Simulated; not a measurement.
# Te2Pt monolayer (2H): modes against biaxial strain in the plane of the sheet

Aim: how do the optical modes of Te2Pt monolayer (2H) shift and split under this strain?

Program: an electronic-structure code. Level of theory: DFT PBE, scalar-relativistic, plane waves, PAW; PAW set soft_1. Results are calculated unless marked as measured.

Most raw output is cut from this account.

## 1. Starting point

The cell holds 3 atoms: 1 Pt and 2 Te. Cell: a = 3.880 Å, b = 3.880 Å, c = 31.000 Å, α = 90.0°, β = 90.0°, γ = 120.0°. Vacuum lies along c. The height across the vacuum is the one that the program set for its solve, not the one typed.

## 2. A rough relaxation first

A rough relaxation comes first, because large forces or stress need no tight tolerances yet. The program lengthens the typed cell of 20.0 Å along the normal to 31.0 Å, as its cut-off of the electrostatics needs, and moves no atom.

The input, input.yaml:

```yaml
crystal:
  lattice:
    - [3.88, 0.0, 0.0]
    - [-1.94, 3.36018, 0.0]
    - [0.0, 0.0, 20.0]
  atoms:
    - { symbol: Pt, position: [0.333333, 0.666667, 0.5] }
    - { symbol: Te, position: [0.666667, 0.333333, 0.59] }
    - { symbol: Te, position: [0.666667, 0.333333, 0.41] }
  periodic: [true, true, false]
kpoints:
  mp_grid: { grid: [6, 6, 1] }
hamiltonian:
  xc: pbe
  pseudopotentials: { kind: paw, paw: { folder: soft_1 } }
scf:
  occupations: { method: gaussian, width: 0.1 }
output:
  forces: true
  stress: true
  eigenvalues: true
relax:
  adjacent_minimum: "off"
  f_tol: 0.05
  max_steps: 80
  cell: { stress_2d_tol: 0.02 }
```

On the command line:

```
$ dft run input.yaml --threads 4 --pin off --max-ram 16384MiB --backend cpu --events-out ev --progress --plain --runs-dir out
```

Elapsed: 19 s, on 4 threads of Arm Neoverse V1, shared host; peak memory 0.69 GiB; 73 s of CPU time.

Relaxation path:

| step | energy less that of the first step (eV) | largest force component (eV/Å) | volume (Å³) |
| --- | --- | --- | --- |
| 1 | 0.0000 | 1.7383 | 404.16 |
| 2 | -0.4524 | 0.2312 | 398.33 |
| 3 | -0.4570 | 0.1089 | 399.92 |
| 4 | -0.4581 | 0.0007 | 400.63 |
| 5 | -0.4582 | 0.0019 | 401.25 |
| 6 | -0.4582 | 0.0001 | 401.69 |
| 7* | -0.4580 | 0.0000 | 401.69 |

Relaxation steps marked * repeat the geometry before them on a plane-wave basis chosen anew for their cell, so energy and pressure can jump there.

The run keeps the 12 symmetry operations that it works with, so distortions that break them were not tested.

| cell as run | before | after | change |
| --- | --- | --- | --- |
| a (Å) | 3.880 | 3.868 | -0.3 % |
| b (Å) | 3.880 | 3.868 | -0.3 % |

The atoms that moved most (Å, along periodic axes as changes of fractional coordinates times the final cell, across vacuum about the mean position):

| atom | dx | dy | dz | length |
| --- | --- | --- | --- | --- |
| Te2 | 0.000 | 0.000 | -0.226 | 0.226 |
| Te3 | 0.000 | 0.000 | 0.226 | 0.226 |

The relaxed structure:

```xyz
3
Lattice="3.8681 0.0000 0.0000 -1.9341 3.3499 0.0000 0.0000 0.0000 31.0000" Properties=species:S:1:pos:R:3
Pt    0.0000    2.2333   10.0000
Te    1.9341    1.1166   11.5743
Te    1.9341    1.1166    8.4257
```

This step gave:

```
gap on the k-mesh : 0 eV
area per atom     : 4.319 Å²
```

The relaxation ends with a largest force component of 1.2e-5 eV/Å.

## 3. Relaxation

The cell and atoms are relaxed, since residual forces and stress would shift the frequencies.

The input, input.yaml:

```yaml
crystal:
  lattice:
    - [3.8681101695, 0.0, 0.0]
    - [-1.9340550848, 3.3498816714, 0.0]
    - [0.0, 0.0, 31.0]
  atoms:
    - { symbol: Pt, position: [0.3333333333, 0.6666666667, 0.3225806452] }
    - { symbol: Te, position: [0.6666666667, 0.3333333333, 0.3733643504] }
    - { symbol: Te, position: [0.6666666667, 0.3333333333, 0.2717969399] }
  periodic: [true, true, false]
kpoints:
  mp_grid: { grid: [12, 12, 1] }
hamiltonian:
  xc: pbe
  pseudopotentials: { kind: paw, paw: { folder: soft_1 } }
scf:
  occupations: { method: gaussian, width: 0.1 }
output:
  forces: true
  stress: true
  eigenvalues: true
  write_density: true
  write_potential: true
  elf: true
  volumetric_format: npy
relax:
  adjacent_minimum: "off"
  f_tol: 0.005
  max_steps: 80
  cell: { stress_2d_tol: 0.02 }
```

Elapsed: 51 s, on 4 threads; peak memory 0.77 GiB.

Step by step:

| step | energy less that of the first step (eV) | largest force component (eV/Å) | volume (Å³) |
| --- | --- | --- | --- |
| 1 | 0.0000 | 0.1149 | 401.69 |
| 2 | 0.0003 | 0.2482 | 407.04 |
| 3 | -0.0044 | 0.0067 | 405.89 |
| 4 | -0.0050 | 0.0213 | 408.49 |
| 5 | -0.0051 | 0.0005 | 409.00 |
| 6* | -0.0054 | 0.0007 | 409.00 |

Relaxation steps marked * repeat the geometry before them on a plane-wave basis chosen anew for their cell, so energy and pressure can jump there. Relaxation step 2 was tried and not accepted.

The run keeps the 12 symmetry operations that it works with, so distortions that break them were not tested.

| cell as run | before | after | change |
| --- | --- | --- | --- |
| a (Å) | 3.868 | 3.903 | +0.9 % |
| b (Å) | 3.868 | 3.903 | +0.9 % |

The atoms that moved most (Å, along periodic axes as changes of fractional coordinates times the final cell, across vacuum about the mean position):

| atom | dx | dy | dz | length |
| --- | --- | --- | --- | --- |
| Te3 | 0.000 | 0.000 | 0.028 | 0.028 |
| Te2 | 0.000 | 0.000 | -0.028 | 0.028 |

Final coordinates:

```cif
data_structure
_symmetry_space_group_name_H-M 'P 1'
_symmetry_Int_Tables_number 1
_cell_length_a 3.9031
_cell_length_b 3.9031
_cell_length_c 31.0000
_cell_angle_alpha 90.000
_cell_angle_beta 90.000
_cell_angle_gamma 120.000
_cell_volume 409.00
loop_
_atom_site_label
_atom_site_type_symbol
_atom_site_fract_x
_atom_site_fract_y
_atom_site_fract_z
_atom_site_occupancy
Pt1 Pt 0.33333 0.66667 0.32258 1
Te2 Te 0.66667 0.33333 0.37248 1
Te3 Te 0.66667 0.33333 0.27268 1
```

Numbers from this step:

```
area per atom : 4.398 Å²
```

ELF in the ac plane at fractional y = 0.333, with atoms of Te within 0.2 Å of it. It is the smooth field of the valence electrons, not physical close to the nuclei.

Values, 24 rows by 14 columns, each cell a mean:
```
0.00 0.00 0.00 0.00 0.00 0.00 0.00 0.00 0.00 0.00 0.00 0.00 0.00 0.00
0.00 0.00 0.00 0.00 0.00 0.00 0.00 0.00 0.00 0.00 0.00 0.00 0.00 0.00
0.00 0.00 0.00 0.00 0.00 0.00 0.00 0.00 0.00 0.00 0.00 0.00 0.00 0.00
0.00 0.00 0.00 0.00 0.00 0.00 0.00 0.00 0.00 0.00 0.00 0.00 0.00 0.00
0.00 0.00 0.00 0.00 0.00 0.00 0.00 0.00 0.00 0.00 0.00 0.00 0.00 0.00
0.00 0.00 0.00 0.00 0.00 0.00 0.00 0.00 0.00 0.00 0.00 0.00 0.00 0.00
0.00 0.00 0.00 0.00 0.00 0.00 0.00 0.00 0.00 0.00 0.00 0.00 0.00 0.00
0.00 0.00 0.00 0.00 0.00 0.00 0.00 0.00 0.00 0.00 0.00 0.00 0.00 0.00
0.00 0.00 0.00 0.00 0.00 0.00 0.00 0.00 0.00 0.00 0.00 0.00 0.00 0.00
0.00 0.00 0.00 0.00 0.00 0.00 0.00 0.00 0.00 0.00 0.00 0.00 0.00 0.00
0.00 0.00 0.00 0.00 0.00 0.00 0.00 0.00 0.00 0.00 0.00 0.00 0.00 0.00
0.00 0.00 0.00 0.00 0.00 0.00 0.00 0.00 0.00 0.00 0.00 0.00 0.00 0.00
0.01 0.00 0.00 0.00 0.01 0.02 0.03 0.04 0.05 0.06 0.06 0.05 0.03 0.02
0.15 0.05 0.02 0.03 0.10 0.27 0.41 0.53 0.59 0.61 0.60 0.56 0.46 0.33
0.48 0.23 0.10 0.16 0.39 0.60 0.61 0.50 0.39 0.34 0.36 0.46 0.58 0.62
0.40 0.31 0.27 0.29 0.37 0.45 0.44 0.35 0.26 0.22 0.24 0.31 0.42 0.46
0.32 0.31 0.31 0.31 0.32 0.35 0.37 0.36 0.34 0.32 0.33 0.35 0.37 0.36
0.51 0.30 0.17 0.23 0.43 0.57 0.52 0.34 0.18 0.12 0.14 0.28 0.46 0.56
0.28 0.10 0.04 0.06 0.21 0.45 0.61 0.69 0.70 0.71 0.71 0.70 0.65 0.53
0.03 0.01 0.01 0.01 0.02 0.05 0.09 0.15 0.18 0.19 0.19 0.16 0.11 0.07
0.00 0.00 0.00 0.00 0.00 0.00 0.00 0.00 0.00 0.01 0.00 0.00 0.00 0.00
0.00 0.00 0.00 0.00 0.00 0.00 0.00 0.00 0.00 0.00 0.00 0.00 0.00 0.00
0.00 0.00 0.00 0.00 0.00 0.00 0.00 0.00 0.00 0.00 0.00 0.00 0.00 0.00
0.00 0.00 0.00 0.00 0.00 0.00 0.00 0.00 0.00 0.00 0.00 0.00 0.00 0.00
```
Columns run along a (3.9 Å), rows up along c (31.0 Å). Atoms in or near the plane, at fractional coordinates: Te at (0.67, 0.37), Te at (0.67, 0.27).

Valence density in the ac plane at fractional y = 0.333, with atoms of Te within 0.2 Å of it. It is the smooth field of the valence electrons, not physical close to the nuclei.

Values in e/Å³, 24 rows by 14 columns, each cell a mean:
```
 0  0  0  0  0  0  0  0  0  0  0  0  0  0
 0  0  0  0  0  0  0  0  0  0  0  0  0  0
 0  0  0  0  0  0  0  0  0  0  0  0  0  0
 0  0  0  0  0  0  0  0  0  0  0  0  0  0
 0  0  0  0  0  0  0  0  0  0  0  0  0  0
 0  0  0  0  0  0  0  0  0  0  0  0  0  0
 0  0  0  0  0  0  0  0  0  0  0  0  0  0
 0  0  0  0  0  0  0  0  0  0  0  0  0  0
 0  0  0  0  0  0  0  0  0  0  0  0  0  0
 0  0  0  0  0  0  0  0  0  0  0  0  0  0
 0  0  0  0  0  0  0  0  0  0  0  0  0  0
 0  0  0  0  0  0  0  0  0  0  0  0  0  0
 0  0  0  0  0  0  0  0  0  0  0  0  0  0
 0  0  0  0  0  0  0  0  0  0  0  0  0  0
 0  0  0  0  0  0  0  2  4  6  5  2  1  0
 0  0  0  0  0  0  0  1  4  5  5  2  1  0
 0  0  0  0  0  0  0  0  1  1  1  1  0  0
 0  0  0  0  0  0  1  3  7 10  9  4  1  0
 0  0  0  0  0  0  0  0  0  0  0  0  0  0
 0  0  0  0  0  0  0  0  0  0  0  0  0  0
 0  0  0  0  0  0  0  0  0  0  0  0  0  0
 0  0  0  0  0  0  0  0  0  0  0  0  0  0
 0  0  0  0  0  0  0  0  0  0  0  0  0  0
 0  0  0  0  0  0  0  0  0  0  0  0  0  0
```
Columns run along a (3.9 Å), rows up along c (31.0 Å). Atoms in or near the plane, at fractional coordinates: Te at (0.67, 0.37), Te at (0.67, 0.27).

Electrostatic potential energy in the ac plane at fractional y = 0.333, with atoms of Te within 0.2 Å of it. With pseudopotentials it is smooth inside the atoms' cores, unlike the true potential.

Ten even steps from '_' (-27 eV) to '@' (0 eV), each cell a mean:
```
@@@@@@@@@@@@@@@@@@@@@@@@@@@@
@@@@@@@@@@@@@@@@@@@@@@@@@@@@
@@@@@@@@@@@@@@@@@@@@@@@@@@@@
@@@@@@@@@@@@@@@@@@@@@@@@@@@@
@@@@@@@@@@@@@@@@@@@@@@@@@@@@
@@@@@@@@@@@@@@@@@@@@@@@@@@@@
@@@@@@@@@@@@@@@@@@@@@@@@@@@@
@@@@@@@@@@@@@@@@@@@@@@@@@@@@
@@@@@@@@@@@@@@@@@@@@@@@@@@@@
@@@@@@@@@@@@@@@@@@@@@@@@@@@@
@@@@@@@@@@@@@@@@@@@@@@@@@@@@
@@@@@@@@@@@@@@@@@@@@@@@@@@@@
@@@@@@@@@@@@@@@@@@@@@@@@@@@@
@@@@@@@@@@@@@@@@@@@@@@@@@@@@
%%@@@@@@%%##==::--====::--**
%%%%%%%%%%##==::--==--::--**
%%######%%%%##++==--====**##
%%@@@@@@%%**..__--**++____==
@@@@@@@@@@@@%%%%########%%@@
@@@@@@@@@@@@@@@@@@@@@@@@@@@@
@@@@@@@@@@@@@@@@@@@@@@@@@@@@
@@@@@@@@@@@@@@@@@@@@@@@@@@@@
@@@@@@@@@@@@@@@@@@@@@@@@@@@@
@@@@@@@@@@@@@@@@@@@@@@@@@@@@
```
Columns run along a (3.9 Å; values clipped at the 3rd and 97th percentile), rows up along c (31.0 Å). Atoms in or near the plane, at fractional coordinates: Te at (0.67, 0.37), Te at (0.67, 0.27).

## 4. Tight relaxation

Phonons need small forces and stress, so the relaxation is finished with tight tolerances on 12×12×1 k points.

input.yaml, the sections that differ from step 3:

```yaml
crystal:
  lattice:
    - [3.9031295498, 0.0, 0.0]
    - [-1.9515647749, 3.3802093444, 0.0]
    - [0.0, 0.0, 31.0]
  atoms:
    - { symbol: Pt, position: [0.3333333333, 0.6666666667, 0.3225806452] }
    - { symbol: Te, position: [0.6666666667, 0.3333333333, 0.3724764923] }
    - { symbol: Te, position: [0.6666666667, 0.3333333333, 0.272684798] }
  periodic: [true, true, false]
scf:
  occupations: { method: methfessel_paxton, width: 0.2 }
relax:
  adjacent_minimum: "off"
  f_tol: 0.001
  max_steps: 60
  cell: { stress_2d_tol: 0.002 }
# kpoints, hamiltonian, output: as in step 3
```

Elapsed: 41 s, on 4 threads; peak memory 0.78 GiB.

Little changed from the start: no atom moved by 0.005 Å and no cell edge by 0.1 %.

This step gave:

```yaml
area_per_atom: 4.399 Å²
```

ELF in the ac plane at fractional y = 0.333, with atoms of Te within 0.2 Å of it. It is the smooth field of the valence electrons, not physical close to the nuclei.

Ten even steps from '_' (0.00) to '@' (0.71), each cell a mean:
```
____________________________
____________________________
____________________________
____________________________
____________________________
____________________________
____________________________
____________________________
____________________________
____________________________
____________________________
____________________________
____________________________
::______..--++##%%%%%%##**==
**--..::++%%%%##++==++**%%%%
++==--==++****==------==++**
============++++========++++
##==::--**%%##==::..::--**##
--..____::**%%@@@@@@@@@@@@##
____________..::::::::::..__
____________________________
____________________________
____________________________
____________________________
```
Columns run along a (3.9 Å), rows up along c (31.0 Å). Atoms in or near the plane, at fractional coordinates: Te at (0.67, 0.37), Te at (0.67, 0.27).

Electrostatic potential energy in the ac plane at fractional y = 0.333, with atoms of Te within 0.2 Å of it. With pseudopotentials it is smooth inside the atoms' cores, unlike the true potential.

Ten even steps from '_' (-27 eV) to '@' (0 eV), each cell a mean:
```
@@@@@@@@@@@@@@@@@@@@@@@@@@@@
@@@@@@@@@@@@@@@@@@@@@@@@@@@@
@@@@@@@@@@@@@@@@@@@@@@@@@@@@
@@@@@@@@@@@@@@@@@@@@@@@@@@@@
@@@@@@@@@@@@@@@@@@@@@@@@@@@@
@@@@@@@@@@@@@@@@@@@@@@@@@@@@
@@@@@@@@@@@@@@@@@@@@@@@@@@@@
@@@@@@@@@@@@@@@@@@@@@@@@@@@@
@@@@@@@@@@@@@@@@@@@@@@@@@@@@
@@@@@@@@@@@@@@@@@@@@@@@@@@@@
@@@@@@@@@@@@@@@@@@@@@@@@@@@@
@@@@@@@@@@@@@@@@@@@@@@@@@@@@
@@@@@@@@@@@@@@@@@@@@@@@@@@@@
@@@@@@@@@@@@@@@@@@@@@@@@@@@@
%%@@@@@@%%##==::--====::--**
%%%%%%%%%%##==::--==--::--**
%%######%%%%##++==--====**##
%%@@@@@@%%**..__--**++____==
@@@@@@@@@@@@%%%%########%%@@
@@@@@@@@@@@@@@@@@@@@@@@@@@@@
@@@@@@@@@@@@@@@@@@@@@@@@@@@@
@@@@@@@@@@@@@@@@@@@@@@@@@@@@
@@@@@@@@@@@@@@@@@@@@@@@@@@@@
@@@@@@@@@@@@@@@@@@@@@@@@@@@@
```
Columns run along a (3.9 Å; values clipped at the 3rd and 97th percentile), rows up along c (31.0 Å). Atoms in or near the plane, at fractional coordinates: Te at (0.67, 0.37), Te at (0.67, 0.27).

Valence density in the ac plane at fractional y = 0.333, with atoms of Te within 0.2 Å of it. It is the smooth field of the valence electrons, not physical close to the nuclei.

Values in e/Å³, 24 rows by 14 columns, each cell a mean:
```
 0  0  0  0  0  0  0  0  0  0  0  0  0  0
 0  0  0  0  0  0  0  0  0  0  0  0  0  0
 0  0  0  0  0  0  0  0  0  0  0  0  0  0
 0  0  0  0  0  0  0  0  0  0  0  0  0  0
 0  0  0  0  0  0  0  0  0  0  0  0  0  0
 0  0  0  0  0  0  0  0  0  0  0  0  0  0
 0  0  0  0  0  0  0  0  0  0  0  0  0  0
 0  0  0  0  0  0  0  0  0  0  0  0  0  0
 0  0  0  0  0  0  0  0  0  0  0  0  0  0
 0  0  0  0  0  0  0  0  0  0  0  0  0  0
 0  0  0  0  0  0  0  0  0  0  0  0  0  0
 0  0  0  0  0  0  0  0  0  0  0  0  0  0
 0  0  0  0  0  0  0  0  0  0  0  0  0  0
 0  0  0  0  0  0  0  0  0  0  0  0  0  0
 0  0  0  0  0  0  0  2  4  6  5  2  1  0
 0  0  0  0  0  0  0  1  4  5  5  2  1  0
 0  0  0  0  0  0  0  0  1  1  1  1  0  0
 0  0  0  0  0  0  1  3  7 10  9  4  1  0
 0  0  0  0  0  0  0  0  0  0  0  0  0  0
 0  0  0  0  0  0  0  0  0  0  0  0  0  0
 0  0  0  0  0  0  0  0  0  0  0  0  0  0
 0  0  0  0  0  0  0  0  0  0  0  0  0  0
 0  0  0  0  0  0  0  0  0  0  0  0  0  0
 0  0  0  0  0  0  0  0  0  0  0  0  0  0
```
Columns run along a (3.9 Å), rows up along c (31.0 Å). Atoms in or near the plane, at fractional coordinates: Te at (0.67, 0.37), Te at (0.67, 0.27).

The largest force component left is 0.19 meV/Å, within the tolerances set.

## 5. Zone-centre response at rest

The force constants come from the linear response of the density to a displacement.

The modes at rest are the reference of the series.

input.yaml, the sections that differ from step 4:

```yaml
crystal:
  lattice:
    - [3.9035773718, 0.0, 0.0]
    - [-1.9517886859, 3.3805971697, 0.0]
    - [0.0, 0.0, 31.0]
  atoms:
    - { symbol: Pt, position: [0.3333333333, 0.6666666667, 0.3225806452] }
    - { symbol: Te, position: [0.6666666667, 0.3333333333, 0.3724538085] }
    - { symbol: Te, position: [0.6666666667, 0.3333333333, 0.2727074818] }
  periodic: [true, true, false]
output:
  eigenvalues: true
phonons:
  method: dfpt
# kpoints, hamiltonian, scf: as in step 4
# relax: removed
```

Elapsed: 2.7 min, on 4 threads; peak memory 1.9 GiB.

Numbers from this step:

```
sum-rule residual before enforcement                    : 1.57e-4 eV/Å²
point group                                             : -6m2
highest optical mode at the zone centre (no LO-TO term) : 155.7 cm⁻¹
lowest optical zone-centre mode                         : 88.6 cm⁻¹
```

Patterns of degenerate modes are one choice out of their space. Modes at Γ, with each element's share of the kinetic energy:

| mode | frequency (cm⁻¹) | symmetry | Pt % | Te % |
| --- | --- | --- | --- | --- |
| 1 | 0.0 | acoustic | 43 | 57 |
| 2 | 0.0 | acoustic | 43 | 57 |
| 3 | 0.0 | acoustic | 43 | 57 |
| 4 | 88.6 | E'' | 0 | 100 |
| 5 | 88.6 | E'' | 0 | 100 |
| 6 | 114.3 | E' | 57 | 43 |
| 7 | 114.3 | E' | 57 | 43 |
| 8 | 114.5 | A2'' | 57 | 43 |
| 9 | 155.7 | A1' | 0 | 100 |

Displacements in mode 5 (88.6 cm⁻¹), the largest set to 1:
```
Pt1  0.00  0.00  0.00
Te2 -1.00  0.36  0.00
Te3  1.00 -0.36  0.00
```

Displacements in mode 9 (155.7 cm⁻¹), the largest set to 1:
```
Pt1  0.00  0.00  0.00
Te2  0.00  0.00  1.00
Te3  0.00  0.00 -1.00
```

Before it was imposed, the acoustic sum rule was missed by 1.6e-4 eV/Å². Small misses are needed for a sound result but don't prove that mesh and cutoff are converged. The lowest optical mode is real, 88.6 cm⁻¹.

## 6. Relaxation of a member: biaxial strain of +5 % in the plane of the sheet

The cell takes a biaxial strain of +5 % in the plane of the sheet. The cell is held, and the atoms relax in it.

input.yaml, the sections that differ from step 5:

```yaml
crystal:
  lattice:
    - [4.0987562405, 0.0, 0.0]
    - [-2.0493781203, 3.5496270282, 0.0]
    - [0.0, 0.0, 31.0]
  atoms:
    - { symbol: Pt, position: [0.3333333333, 0.6666666667, 0.3225806452] }
    - { symbol: Te, position: [0.6666666667, 0.3333333333, 0.3697730523] }
    - { symbol: Te, position: [0.6666666667, 0.3333333333, 0.2753882381] }
  periodic: [true, true, false]
output:
  forces: true
  stress: true
  eigenvalues: true
relax:
  adjacent_minimum: "off"
  f_tol: 0.001
  max_steps: 60
# kpoints, hamiltonian, scf: as in step 5
# phonons: removed
```

Run time: 31 s. Hardware: 4 threads; peak memory 0.83 GiB.

Step by step:

| step | energy less that of the first step (eV) | largest force component (eV/Å) |
| --- | --- | --- |
| 1 | 0.0000 | 0.2101 |
| 2 | 0.0067 | 0.3874 |
| 3 | -0.0038 | 0.0133 |
| 4 | -0.0039 | 0.0003 |
| 5 | -0.0039 | 0.0003 |

Relaxation step 2 was tried and not accepted.

The run keeps the 12 symmetry operations that it works with, so distortions that break them were not tested.

The atoms that moved most (Å):

| atom | dx | dy | dz | length |
| --- | --- | --- | --- | --- |
| Te3 | 0.000 | 0.000 | 0.018 | 0.018 |
| Te2 | 0.000 | 0.000 | -0.018 | 0.018 |

Final coordinates:

```xyz
3
Lattice="4.0988 0.0000 0.0000 -2.0494 3.5496 0.0000 0.0000 0.0000 31.0000" Properties=species:S:1:pos:R:3
Pt    0.0000    2.3664   10.0000
Te    2.0494    1.1832   11.4450
Te    2.0494    1.1832    8.5550
```

Numbers from this step:

| Item | Value |
| --- | --- |
| area per atom | 4.85 Å² |

The largest force component left is 0.26 meV/Å.

(Continued in part 2 of 2.)

[Logs are printed without paths, hosts, clocks, repeated set-up lines and the standing remarks that a program may print on its own settings, such as how far it seeks lower states.]

[Hosts, paths, dates, database ids (printed as entryN), source tags and the programs' standing remarks are cut or masked in the printed files.]
